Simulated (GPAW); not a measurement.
Consider zinc-blende (GaAs)1-x(GaP)x, x = 0.5.

```cif
data_structure
_symmetry_space_group_name_H-M 'P 1'
_symmetry_Int_Tables_number 1
_cell_length_a 7.8517
_cell_length_b 7.8517
_cell_length_c 7.8517
_cell_angle_alpha 60.000
_cell_angle_beta 60.000
_cell_angle_gamma 60.000
_cell_volume 342.28
loop_
_atom_site_label
_atom_site_type_symbol
_atom_site_fract_x
_atom_site_fract_y
_atom_site_fract_z
_atom_site_occupancy
Ga1 Ga 0.00410 0.00149 0.99299 1
As2 As 0.12666 0.12487 0.12429 1
Ga3 Ga 0.99816 0.99731 0.50526 1
P4 P 0.12610 0.12329 0.62456 1
Ga5 Ga 0.00270 0.50221 0.99430 1
As6 As 0.12602 0.62413 0.12616 1
Ga7 Ga 0.99849 0.49589 0.50755 1
P8 P 0.12458 0.62452 0.62562 1
Ga9 Ga 0.50400 0.00150 0.99498 1
As10 As 0.62675 0.12468 0.12619 1
Ga11 Ga 0.49891 0.99755 0.50748 1
P12 P 0.62547 0.12478 0.62622 1
Ga13 Ga 0.50327 0.50195 0.99233 1
As14 As 0.62539 0.62428 0.12536 1
Ga15 Ga 0.49725 0.49762 0.50641 1
P16 P 0.62559 0.62470 0.62398 1
```

Absorber: atom 1, with 1 P at 2.36 Å and 3 As at 2.42 Å (tetrahedral). Method: GPAW, LDA, excited-electron core hole (neutral cell), 16-atom cell with 7.9 Å between holes, 4×4×4 k points, dipole transitions, Gaussian full width 1.82 eV up to 4 eV, rising linearly to 3.5 eV at 25 eV.

Question: What does the Ga K edge look like?

Main maxima up to 26 eV above the zero (height): 4.2 eV (1.79), 12.2 eV (1.22) and 19.2 eV (0.78). A K edge sees empty p states on the absorber. 

The Ga K spectrum (energy from the bottom of the conduction band, which holds the excited electron; intensity scaled to a mean of 1 over the first 20 eV):

```csv
E (eV),intensity
-2.0,0.00
-1.0,0.01
0.0,0.11
1.0,0.48
2.0,0.95
3.0,1.38
4.0,1.78
5.0,1.56
6.0,1.14
7.0,1.00
8.0,0.99
9.0,0.90
10.0,0.94
11.0,1.10
12.0,1.22
13.0,1.17
14.0,1.01
15.0,0.84
16.0,0.72
17.0,0.71
18.0,0.76
19.0,0.78
20.0,0.77
21.0,0.76
22.0,0.75
23.0,0.73
24.0,0.72
25.0,0.71
26.0,0.74
```

The script folds with a Gaussian, whereas the core hole's own line is a Lorentzian, so the onset is too steep and the first peak too high. Lifetime broadening is put in by hand, and intensities beyond about 20 eV depend on it and on the partial waves; weight that the partial waves miss at high energy is lost.

Measured cost of the runs behind these results (GPAW, LDA, Ga2AsP, 16 atoms, k-mesh 3×3×3, cutoff 400 eV), all on 4 MPI ranks of Arm Neoverse V2, shared host:

| run | spectrum's k-mesh | empty bands | core hole | wall time |
| --- | --- | --- | --- | --- |
| SCF | – | – | – | 33 s |
| core-level spectrum | 4×4×4 | 175 | XCH | 5 min |

[Banner, clock and machine lines of the logs are left out without a mark of their own.]

[Logs are printed without paths, hosts, clocks, repeated set-up lines and the standing remarks that a program may print on its own settings, such as how far it seeks lower states.]

[Hosts, paths, dates, database ids (printed as entryN), source tags and the programs' standing remarks are cut or masked in the printed files.]

[Lists of maxima count a maximum above −3 eV only where it reaches 4 % of the highest in the window and stands out from its surroundings by 2 % of it (1.5 % where it reaches 55 %); shoulders and weaker maxima are passed over, and of the rest the first, up to two pre-edge ones and the few strongest are named.]
